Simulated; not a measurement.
# Pd(100) / 2 layers LiF / Pd(100): current against voltage, part 2 of 2

Wanted: I(V), the biased transmission and the potential profile of Pd(100) / 2 layers LiF / Pd(100).

unnamed code; plane-wave DFT, PBE+D3(BJ), PAW files; relaxation of a short slab with its lowest layers held; PAW set soft_1 (the session's first sound run).

So far. Step 2 (Relaxing the junction's middle): The largest force component on a free atom ends at 0.026 eV/Å, under the tolerance of 0.03, after 5 steps.

## 3. The bias sweep

Bulk layers are now laid under and over the relaxed middle, so that the leads repeat exactly. The density is solved on a 7×7 mesh with one point along the slab's normal, since vacuum closes the cell; the transmission takes a finer 20×20 mesh, because tunnelling weighs small parts of the zone. The current is taken at 300 K, and the energy step of 0.036 eV resolves that Fermi function; the density is filled with the wider smearing of 0.1 eV, which the coarser mesh needs. The outer part of each lead acts as a reservoir.

This step: plane-wave DFT, PBE, PAW files; density and current solved under bias between two reservoirs (Landauer), middle relaxed in a short slab, bulk layers laid on; PAW set soft_1.

System of this step: Pd(100) / 2 layers LiF / Pd(100). The cell holds 29 atoms: 25 Pd, 2 F and 2 Li. Its edges and angles: a = 2.751 Å, b = 2.751 Å, c = 66.015 Å, α = 90.0°, β = 90.0°, γ = 90.0°. It derives from LiF and Pd. Regions: left lead, 13 atoms (13 Pd); barrier, 4 atoms (2 F and 2 Li); right lead, 12 atoms (12 Pd). Vacuum lies along c.

The input, input.yaml:

```yaml
crystal:
  lattice:
    - [2.7505039575, 0.0, 0.0]
    - [0.0, 2.7505039575, 0.0]
    - [0.0, 0.0, 66.0145740106]
  atoms:
    - { symbol: Pd, position: [0.0, 0.0, 0.1060371911] }
    - { symbol: Pd, position: [0.5, 0.5, 0.1354988672] }
    - { symbol: Pd, position: [0.0, 0.0, 0.1649605434] }
    - { symbol: Pd, position: [0.5, 0.5, 0.1944222195] }
    - { symbol: Pd, position: [0.0, 0.0, 0.2238838957] }
    - { symbol: Pd, position: [0.5, 0.5, 0.2533455718] }
    - { symbol: Pd, position: [0.0, 0.0, 0.2828072479] }
    - { symbol: Pd, position: [0.5, 0.5, 0.3122689241] }
    - { symbol: Pd, position: [0.0, 0.0, 0.3417306002] }
    - { symbol: Pd, position: [0.5, 0.5, 0.3711922764] }
    - { symbol: Pd, position: [0.0, 0.0, 0.4006539525] }
    - { symbol: Pd, position: [0.5, 0.5, 0.4301235729] }
    - { symbol: Pd, position: [0.0, 0.0, 0.4596622941] }
    - { symbol: F, position: [0.0, 0.0, 0.4993332681] }
    - { symbol: Li, position: [0.5, 0.5, 0.498908875] }
    - { symbol: F, position: [0.5, 0.5, 0.5303595848] }
    - { symbol: Li, position: [0.0, 0.0, 0.5307232614] }
    - { symbol: Pd, position: [0.5, 0.5, 0.5697989858] }
    - { symbol: Pd, position: [0.0, 0.0, 0.5993460475] }
    - { symbol: Pd, position: [0.5, 0.5, 0.6288077236] }
    - { symbol: Pd, position: [0.0, 0.0, 0.6582693998] }
    - { symbol: Pd, position: [0.5, 0.5, 0.6877310759] }
    - { symbol: Pd, position: [0.0, 0.0, 0.7171927521] }
    - { symbol: Pd, position: [0.5, 0.5, 0.7466544282] }
    - { symbol: Pd, position: [0.0, 0.0, 0.7761161043] }
    - { symbol: Pd, position: [0.5, 0.5, 0.8055777805] }
    - { symbol: Pd, position: [0.0, 0.0, 0.8350394566] }
    - { symbol: Pd, position: [0.5, 0.5, 0.8645011328] }
    - { symbol: Pd, position: [0.0, 0.0, 0.8939628089] }
kpoints:
  mp_grid: { grid: [7, 7, 1] }
hamiltonian:
  xc: pbe
  pseudopotentials: { kind: paw, paw: { folder: soft_1 } }
scf:
  occupations: { method: fermi_dirac, width: 0.1 }
  max_iter: 80
output:
  current_voltage:
    leads: [[4, 6], [23, 25]]
    bias: [0.25, 0.5, 1.0]
    kmesh: [20, 20]
    de: 0.036
    electrode_ends: [12, 17]
  write_potential: true
  write_density: true
  volumetric_format: npy
  elf: true
```

Started as:

```sh
dft run input.yaml --threads 4 --pin off --max-ram 15360MiB --backend cpu --events-out ev --progress --plain --runs-dir out
```

Numbers of over 12 decimals in the logs are rounded to 6 here.

The program printed:

```text
[...]
Crystal: 29 atoms, lattice volume = 499.418 Å³
Basis set: ecut = 420 eV, 9961 PW (Γ)
Bands: 282, of which v1, the nominal top of the filled ones, is band 235 counted from 1 (234 counted from 0)
Symmetry: 8 space group operations
[...]
k-points: 10 of 49
[...]
SCF iter   1: F=—  HF=-176382.207514 eV  |F-HF|=—  |Δ(HF+E_count)|=         —  Δρ=1.49e-1  dr2=5.00e2  ethr=3.10e-3  ⟨swp⟩=6.0  Hψ=10360  notcnv=0  defer=82
[...]
SCF iter  15: F=-176352.663953 eV  HF=-176352.663953 eV  |F-HF|=2.63e-8  |Δ(HF+E_count)|=   2.04e-9  Δρ=1.49e-6  dr2=2.84e-8  ethr=2.13e-11  ⟨swp⟩=13.0  Hψ=11096  notcnv=0
SCF 1 converged in 15 iterations: F = -176352.663953 eV  dr2 = 2.84e-8
[...]
bias +0 V, iteration  1: dr2 3.75e-1 eV, mean Fermi level 13.8663 eV
bias +0 V, iteration  2: dr2 1.61e-2 eV, mean Fermi level 13.8636 eV
bias +0 V, iteration  3: dr2 8.47e-3 eV, mean Fermi level 13.8668 eV
bias +0 V, iteration  4: dr2 1.26e-3 eV, mean Fermi level 13.8653 eV
bias +0 V, iteration  5: dr2 2.92e-4 eV, mean Fermi level 13.8662 eV
bias +0 V, iteration  6: dr2 2.22e-5 eV, mean Fermi level 13.8661 eV
bias +0 V, iteration  7: dr2 5.55e-6 eV, mean Fermi level 13.8661 eV
bias +0 V, iteration  8: dr2 1.94e-6 eV, mean Fermi level 13.8660 eV
bias +0 V, iteration  9: dr2 2.32e-7 eV, mean Fermi level 13.8660 eV
bias +0 V, iteration 10: dr2 3.23e-8 eV, mean Fermi level 13.8660 eV
bias +0.25 V, iteration  1: dr2 8.72e2 eV, mean Fermi level 13.8783 eV
bias +0.25 V, iteration  2: dr2 1.27e2 eV, mean Fermi level 13.8632 eV
bias +0.25 V, iteration  3: dr2 1.56e-1 eV, mean Fermi level 13.8626 eV
bias +0.25 V, iteration  4: dr2 2.15e-2 eV, mean Fermi level 13.8624 eV
bias +0.25 V, iteration  5: dr2 1.65e-3 eV, mean Fermi level 13.8623 eV
bias +0.25 V, iteration  6: dr2 1.35e-4 eV, mean Fermi level 13.8623 eV
bias +0.25 V, iteration  7: dr2 8.18e-6 eV, mean Fermi level 13.8624 eV
bias +0.25 V, iteration  8: dr2 2.70e-6 eV, mean Fermi level 13.8624 eV
bias +0.25 V, iteration  9: dr2 9.24e-7 eV, mean Fermi level 13.8624 eV
bias +0.25 V, iteration 10: dr2 1.73e-7 eV, mean Fermi level 13.8624 eV
bias +0.25 V, iteration 11: dr2 3.39e-8 eV, mean Fermi level 13.8624 eV
bias +0.5 V, iteration  1: dr2 1.04e-4 eV, mean Fermi level 13.8583 eV
bias +0.5 V, iteration  2: dr2 4.47e-4 eV, mean Fermi level 13.8592 eV
bias +0.5 V, iteration  3: dr2 1.41e-6 eV, mean Fermi level 13.8587 eV
bias +0.5 V, iteration  4: dr2 3.98e-6 eV, mean Fermi level 13.8588 eV
bias +0.5 V, iteration  5: dr2 2.09e-6 eV, mean Fermi level 13.8587 eV
bias +0.5 V, iteration  6: dr2 1.70e-7 eV, mean Fermi level 13.8587 eV
bias +0.5 V, iteration  7: dr2 2.77e-7 eV, mean Fermi level 13.8587 eV
bias +0.5 V, iteration  8: dr2 9.85e-8 eV, mean Fermi level 13.8587 eV
bias +1 V, iteration  1: dr2 4.92e-4 eV, mean Fermi level 13.8505 eV
bias +1 V, iteration  2: dr2 6.99e-3 eV, mean Fermi level 13.8521 eV
bias +1 V, iteration  3: dr2 9.60e-5 eV, mean Fermi level 13.8512 eV
bias +1 V, iteration  4: dr2 9.35e-5 eV, mean Fermi level 13.8514 eV
bias +1 V, iteration  5: dr2 1.53e-4 eV, mean Fermi level 13.8512 eV
bias +1 V, iteration  6: dr2 1.03e-5 eV, mean Fermi level 13.8511 eV
bias +1 V, iteration  7: dr2 4.43e-6 eV, mean Fermi level 13.8510 eV
bias +1 V, iteration  8: dr2 1.49e-6 eV, mean Fermi level 13.8511 eV
bias +1 V, iteration  9: dr2 3.82e-6 eV, mean Fermi level 13.8512 eV
bias +1 V, iteration 10: dr2 7.03e-7 eV, mean Fermi level 13.8511 eV
bias +1 V, iteration 11: dr2 1.24e-7 eV, mean Fermi level 13.8510 eV
bias +1 V, iteration 12: dr2 6.61e-8 eV, mean Fermi level 13.8510 eV
transmission: 271 of 2706 steps passed
transmission: 545 of 2706 steps passed
[...]
transmission: 2772 of 2772 steps passed
[...]
SCF converged after 15 iterations
Free energy (F): -176352.663953 eV
[...]
Internal energy: -176351.062167 eV  (E = F + TS)
E sigma→0 (E₀):  -176351.863060 eV
Entropy (-TS):   -1.601786 eV (-55.234 meV/atom)
Fermi energy:    13.861182 eV
[...]
--- Band table (eV; the first three rows and the last of 10) ---
  k-point 0: bands = [... 231 lower, 13.5145, 13.6073, 13.6310, 13.7115, 13.7169, 13.7169, 13.7202, 13.7639, ... 43 higher]
  k-point 1: bands = [... 231 lower, 13.3134, 13.3984, 13.4473, 13.4797, 13.5189, 13.5768, 13.5832, 13.6143, ... 43 higher]
  k-point 2: bands = [... 231 lower, 13.4396, 13.5256, 13.5906, 13.6204, 13.6390, 13.7044, 13.7212, 13.7234, ... 43 higher]
  k-point 9: bands = [... 231 lower, 14.1702, 14.1705, 14.2097, 14.2118, 16.2956, 16.3276, 16.8400, 16.9340, ... 43 higher]
--- Current–voltage curve ---
  leads      : [4, 6] from 7.00 to 30.34 and [23, 25] from 37.62 to 59.01 Å, reservoirs outside 21.86 and 45.40
  electrodes : end at 30.34 and 37.62 Å
  density    : 320 bands, filled at a thermal energy of 1.000e-1 eV; current at 300 K
  bias (V)   current (A)   every other point   every other energy   edges, levels   drop (V)   electrons moved   misfit (meV)   iterations
        +0      0.0000e0            0.0000e0             0.0000e0        0.0000e0     +0.000            0.00e0           78.0   10
     +0.25     5.5009e-8           5.6974e-8            5.5198e-8       5.8655e-9     +0.250           2.14e-3           77.9   11
      +0.5     1.1182e-7           1.0834e-7            1.1203e-7       4.1266e-9     +0.499           4.30e-3           77.7   8
        +1     2.2669e-7           2.3643e-7            2.2679e-7       5.5823e-9     +0.998           8.64e-3           77.4   12
  At 0 V the conductance is 2.2673e-7 S, 2.9970e12 S/m².
```

The job ended after 26 min (4 threads of Arm Neoverse V1, shared host; peak memory 4.1 GiB).

The column dr2 measures how far the density is from self-consistency, as an energy; F and HF (Harris–Foulkes) agree once it is small.

Numbers from this step:

| Item | Value |
| --- | --- |
| free energy | -176352.6640 eV |
| energy at zero smearing | -176351.8631 eV |
| Fermi energy | 13.86 eV |
| conductance at 0 V | 3.00e12 S/m² |
| conductance at 0 V per cell | 0.002926 G₀ |
| current at 0.25 V | 5.50e-8 A |
| voltage drop at 0.25 V | 0.2497 V |
| current at 0.5 V | 1.12e-7 A |
| voltage drop at 0.5 V | 0.4993 V |
| current at 1 V | 2.27e-7 A |
| voltage drop at 1 V | 0.9985 V |
| cell area | 7.565 Å² |
| I/V at the lowest positive bias, per cell | 0.002840 G₀ |

Cell area 7.565 Å². The current through one cell, I by bias:

| bias (V) | current through one cell, I (nA) |
| --- | --- |
| 0.000 | 0 |
| 0.250 | 55.0 |
| 0.500 | 112 |
| 1.000 | 227 |

Curves for up to five of the biases; the window between the two Fermi levels is ±V/2. The transmission per spin, zone mean by energy, zero at the mean Fermi level; read off at these points:

| energy (eV) | 0 V | 0.25 V | 0.5 V | 1 V |
| --- | --- | --- | --- | --- |
| -0.792 | - | - | - | 0.00713 |
| -0.720 | - | - | - | 0.00737 |
| -0.648 | - | - | - | 0.00547 |
| -0.612 | - | - | - | 0.00556 |
| -0.540 | - | - | 0.00630 | 0.00568 |
| -0.468 | - | - | 0.00488 | 0.00329 |
| -0.396 | - | 0.00459 | 0.00422 | 0.00313 |
| -0.360 | - | 0.00487 | 0.00411 | 0.00297 |
| -0.288 | 0.00418 | 0.00470 | 0.00295 | 0.00288 |
| -0.252 | 0.00446 | 0.00452 | 0.00311 | 0.00275 |
| -0.216 | 0.00408 | 0.00381 | 0.00298 | 0.00287 |
| -0.144 | 0.00372 | 0.00326 | 0.00306 | 0.00250 |
| -0.108 | 0.00309 | 0.00305 | 0.00397 | 0.00248 |
| -0.072 | 0.00329 | 0.00284 | 0.00303 | 0.00261 |
| -0.036 | 0.00296 | 0.00265 | 0.00322 | 0.00257 |
| 0.000 | 0.00282 | 0.00317 | 0.00301 | 0.00288 |
| 0.036 | 0.00280 | 0.00269 | 0.00279 | 0.00294 |
| 0.108 | 0.00277 | 0.00266 | 0.00265 | 0.00338 |
| 0.144 | 0.00270 | 0.00260 | 0.00228 | 0.00349 |
| 0.216 | 0.00258 | 0.00259 | 0.00250 | 0.00320 |
| 0.288 | 0.00252 | 0.00252 | 0.00244 | 0.00294 |
| 0.360 | - | 0.00245 | 0.00240 | 0.00307 |
| 0.396 | - | 0.00240 | 0.00236 | 0.00267 |
| 0.468 | - | - | 0.00219 | 0.00227 |
| 0.540 | - | - | 0.00222 | 0.00225 |
| 0.612 | - | - | - | 0.00223 |
| 0.648 | - | - | - | 0.00221 |
| 0.720 | - | - | - | 0.00204 |
| 0.792 | - | - | - | 0.00212 |

Table of open channels of the leads at 0 V, zone mean by energy, zero at the Fermi level:

| energy (eV) | channels left | channels right |
| --- | --- | --- |
| -0.288 | 2.31 | 2.31 |
| -0.252 | 2.32 | 2.32 |
| -0.216 | 2.42 | 2.39 |
| -0.180 | 2.49 | 2.54 |
| -0.144 | 2.4 | 2.44 |
| -0.108 | 2.11 | 2.22 |
| -0.072 | 1.86 | 1.96 |
| -0.036 | 1.59 | 1.63 |
| 0.000 | 1.40 | 1.41 |
| 0.036 | 1.23 | 1.22 |
| 0.072 | 1.13 | 1.13 |
| 0.108 | 1.08 | 1.08 |
| 0.144 | 0.922 | 0.932 |
| 0.180 | 0.902 | 0.902 |
| 0.216 | 0.912 | 0.912 |
| 0.252 | 0.723 | 0.723 |
| 0.288 | 0.623 | 0.623 |

The Hartree potential energy less that at 0 V, planar mean by z:

| z (Å) | 0.25 V (eV) | 0.5 V (eV) | 1 V (eV) |
| --- | --- | --- | --- |
| 2 | 0.0424 | 0.0849 | 0.170 |
| 4 | 0.0880 | 0.176 | 0.352 |
| 6 | 0.121 | 0.242 | 0.484 |
| 8 | 0.121 | 0.242 | 0.484 |
| 10 | 0.121 | 0.243 | 0.485 |
| 12 | 0.121 | 0.242 | 0.485 |
| 14 | 0.121 | 0.243 | 0.485 |
| 16 | 0.121 | 0.242 | 0.485 |
| 18 | 0.121 | 0.242 | 0.484 |
| 20 | 0.121 | 0.242 | 0.483 |
| 22 | 0.121 | 0.242 | 0.484 |
| 24 | 0.121 | 0.242 | 0.485 |
| 26 | 0.121 | 0.243 | 0.485 |
| 28 | 0.122 | 0.243 | 0.485 |
| 30 | 0.121 | 0.242 | 0.484 |
| 32 | 0.0844 | 0.169 | 0.337 |
| 34 | -0.00498 | -0.0102 | -0.0215 |
| 36 | -0.0935 | -0.187 | -0.374 |
| 38 | -0.128 | -0.257 | -0.514 |
| 40 | -0.129 | -0.258 | -0.516 |
| 42 | -0.129 | -0.257 | -0.515 |
| 44 | -0.128 | -0.257 | -0.514 |
| 46 | -0.129 | -0.257 | -0.514 |
| 48 | -0.129 | -0.258 | -0.516 |
| 50 | -0.128 | -0.257 | -0.514 |
| 52 | -0.129 | -0.257 | -0.515 |
| 54 | -0.129 | -0.257 | -0.515 |
| 56 | -0.128 | -0.257 | -0.515 |
| 58 | -0.129 | -0.257 | -0.514 |
| 60 | -0.128 | -0.257 | -0.513 |
| 62 | -0.0956 | -0.191 | -0.378 |
| 64 | -0.0500 | -0.0994 | -0.196 |
| 66 | -0.00395 | -0.00757 | -0.0139 |

Valence density in the ca plane at fractional y = 0.000, with atoms of Pd and F and Li within 0.2 Å of it. It is the smooth field of the valence electrons, not physical close to the nuclei.

Ten even steps from '0' (0 e/Å³) to '9' (16 e/Å³), each cell a mean:
```
00158510000002674000035200022000000000158620
00023200000000231000001000000000000000013200
00000000000000000000000000000000000000000000
00000000000000000000000000000000000000000000
00000000000000000000000000000000000000000000
00011100000000110000000000000000000000011100
00146310000001453000013100001000000000035410
00279610000003895100048300034000000000169720
```
Columns run along c (16.0 Å, from fractional 0.38 to 0.62 of the cell), rows up along a (2.8 Å). Atoms in or near the plane, at fractional coordinates: Pd at (0.40, 0.00), Pd at (0.46, 0.00), F at (0.50, 0.00), Li at (0.53, 0.00), Pd at (0.60, 0.00).

ELF in the ca plane at fractional y = 0.000, with atoms of Pd and F and Li within 0.2 Å of it. It is the smooth field of the valence electrons, not physical close to the nuclei.

Ten even steps from '0' (0.14 × 1e-1) to '9' (9.39 × 1e-1), each cell a mean:
```
11234234203877860287100111112432342111134324
11224444202688730010000111112344421111123443
11222332100344310000000112122223222211222332
12221222100000000000000122222222222212222222
12221222100122100000000122222122222212222222
11223343101577620000000111112234321111123443
11234334202788850154000111112433432111134334
11233224303866860499200111113422342111134224
```
Columns run along c (16.0 Å, from fractional 0.43 to 0.67 of the cell), rows up along a (2.8 Å). Atoms in or near the plane, at fractional coordinates: Pd at (0.46, 0.00), F at (0.50, 0.00), Li at (0.53, 0.00), Pd at (0.60, 0.00), Pd at (0.66, 0.00).

Electrostatic potential energy in the ca plane at fractional y = 0.000, with atoms of Pd and F and Li within 0.2 Å of it. With pseudopotentials it is smooth inside the atoms' cores, unlike the true potential.

Ten even steps from '0' (-48 eV) to '9' (18 eV), each cell a mean:
```
99962003799633699645799999998400169999972002
99985336899976899877999999999633489999985335
99998778999999999999999999999877899999998778
99999999999999999999999999999999999999999999
99999889999999999999999999999988999999999889
99986457999988999988999999999754689999997557
99973114899844799756899999998510279999973113
99961002799522598634799999998300159999962001
```
Columns run along c (16.0 Å, from fractional 0.43 to 0.67 of the cell; values clipped at the 3rd and 97th percentile), rows up along a (2.8 Å). Atoms in or near the plane, at fractional coordinates: Pd at (0.46, 0.00), F at (0.50, 0.00), Li at (0.53, 0.00), Pd at (0.60, 0.00), Pd at (0.66, 0.00).

The biased cycles converged, and the potential of a lead differs from one period to the next by at most 78 meV, more than the few hundredths of an eV wanted.

By hand: at 1 V the transmission averages 0.00290 per spin between −V/2 and V/2, so I ≈ G0 T V = 7.748×10⁻⁵ S × 0.00290 × 1 V = 2.2e-7 A, against 2.3e-7 A from the program's sum.

## 4. Differences of the sweep

This step: plane-wave DFT, PBE, PAW files; density and current solved under bias between two reservoirs (Landauer), differences of the sweep; PAW set soft_1.

The dI/dV by differences by bias:

| bias (V) | dI/dV by differences (G0 a cell) |
| --- | --- |
| 0.125 | 0.00284 |
| 0.375 | 0.00293 |
| 0.750 | 0.00297 |

## 5. Outcome

| Property | Result |
| --- | --- |
| conductance at 0 V | 3.0e12 S/m² |
| current density at 0.25 V | 7.27e11 A/m² |
| current density at 0.5 V | 1.48e12 A/m² |
| current density at 1 V | 3.00e12 A/m² |
| voltage drop at 1 V | 0.998 V |

The junction passes 3.0e12 A/m² at 1 V and has a conductance of 3.0e12 S/m² at 0 V. With 0.0029 G0 per surface cell the junction is in the tunnelling regime. 99.8 % of the bias falls between the cuts in the two leads at 1 V, the rest at the reservoirs. I/V changes by a factor of 1.0 from 0.25 to 1 V: the curve is close to ohmic. The leads' potential fails to repeat by up to 78 meV, more than the few hundredths of an eV wanted. On every other k-point the current differs by up to 4.3 % (at 1 V), a sign, though no proof, that the mesh serves. A semilocal functional makes the barrier's gap too small, which is expected to leave the current too high. The LiF is strained by -3.4 % in plane.

[Logs are printed without paths, hosts, clocks, repeated set-up lines and the standing remarks that a program may print on its own settings, such as how far it seeks lower states.]

[Hosts, paths, dates, database ids (printed as entryN), source tags and the programs' standing remarks are cut or masked in the printed files.]
